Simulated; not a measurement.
Records of electronic-structure calculations.

```
Gap series from Li(110) / 3.5 Å vacuum / Li(110)
1.0
     1.75500   -2.48194    0.00000
     1.75500    2.48194    0.00000
     0.00000    0.00000   62.17501
Li
20
Direct
  0.00000 0.00000 0.11259
  0.50000 0.50000 0.15250
  0.00000 0.00000 0.19242
  0.50000 0.50000 0.23234
  0.00000 0.00000 0.27226
  0.50000 0.50000 0.31218
  0.00000 0.00000 0.35210
  0.50000 0.50000 0.39202
  0.00000 0.00000 0.43193
  0.50000 0.50000 0.47185
  0.50000 0.50000 0.52815
  0.00000 0.00000 0.56807
  0.50000 0.50000 0.60798
  0.00000 0.00000 0.64790
  0.50000 0.50000 0.68782
  0.00000 0.00000 0.72774
  0.50000 0.50000 0.76766
  0.00000 0.00000 0.80758
  0.50000 0.50000 0.84750
  0.00000 0.00000 0.88741
# method: plane-wave DFT, PBE, PAW files; density and current solved under bias between two reservoirs (Landauer), atoms on ideal sites
# program: unnamed code
# settings of one run: cutoff 420 eV, 7×7×1 k-mesh, Fermi-Dirac occupations, smearing width 0.1 eV, left face Li(110), right face Li(110), gap width 3.5 A, plane to plane
# cost: 4 runs, 11 min in all on 8 threads of Arm Neoverse V2, shared host (the runs of this entry)
# notes: The program’s warnings: xc potential rough in thin density. On every other k-point the current at 6.5 Å differs by up to 4.2 % (at 1 V), a sign, though no proof, that the mesh serves.
# I/V at 0.25 V, gap 3.5 Å: 0.6335 G0 per cell
# I/V at 0.25 V, gap 4.5 Å: 0.3355 G0 per cell
# I/V at 0.25 V, gap 5.5 Å: 0.1628 G0 per cell
# I/V at 0.25 V, gap 6.5 Å: 0.05907 G0 per cell
# decay constant β over all gaps: 0.784 Å⁻¹
# decay constant β between the two widest gaps: 1.01 Å⁻¹
# apparent barrier ħ²β²/8m from the widest gaps: 0.979 eV
```

[Logs are printed without paths, hosts, clocks, repeated set-up lines and the standing remarks that a program may print on its own settings, such as how far it seeks lower states.]

[Hosts, paths, dates, database ids (printed as entryN), source tags and the programs' standing remarks are cut or masked in the printed files.]
